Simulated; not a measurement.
# Calculated records

## BiB (model cell, started as rocksalt type): the cell at rest

The structure is cubic, space group Fm-3m (No. 225). The conventional cell has a = 5.208 Å, b = 5.208 Å, c = 5.208 Å, α = 90.00°, β = 90.00°, γ = 90.00°. Nearest to B lie 6 Bi at 2.60 Å. Nearest to Bi lie 6 B at 2.60 Å. Farther neighbours are not listed.

* method: DFT PBEsol, scalar-relativistic, plane waves, PAW
* program: unnamed code
* settings of one run: cutoff 420 eV, 12×12×12 k-mesh, Methfessel-Paxton occupations, smearing width 0.15 eV
* cost: 3 runs, 4.8 s in all on 4 threads of Arm Neoverse V1, shared host (the runs of this entry)
* notes: The structure was built from a prototype and need not be the compound’s stable phase. Spin-orbit coupling is left out, which can matter for the heavy elements here. The starting cell was built on a prototype and not taken from a measurement, so the phase need not exist.
* space group after relaxation (within 0.01 Å): Fm-3m
* lattice constant a: 5.208 Å
* lattice constant b: 5.208 Å
* lattice constant c: 5.208 Å
* volume per atom: 17.7 Å³

The forces vanish by symmetry and the pressure is -0.003 GPa, within the tolerances set. The cell now holds 17.66 Å³/atom. The relaxation keeps the symmetry of its start, so it says nothing on stability against lower symmetry.

[Hosts, paths, dates, database ids (printed as entryN), source tags and the programs' standing remarks are cut or masked in the printed files.]
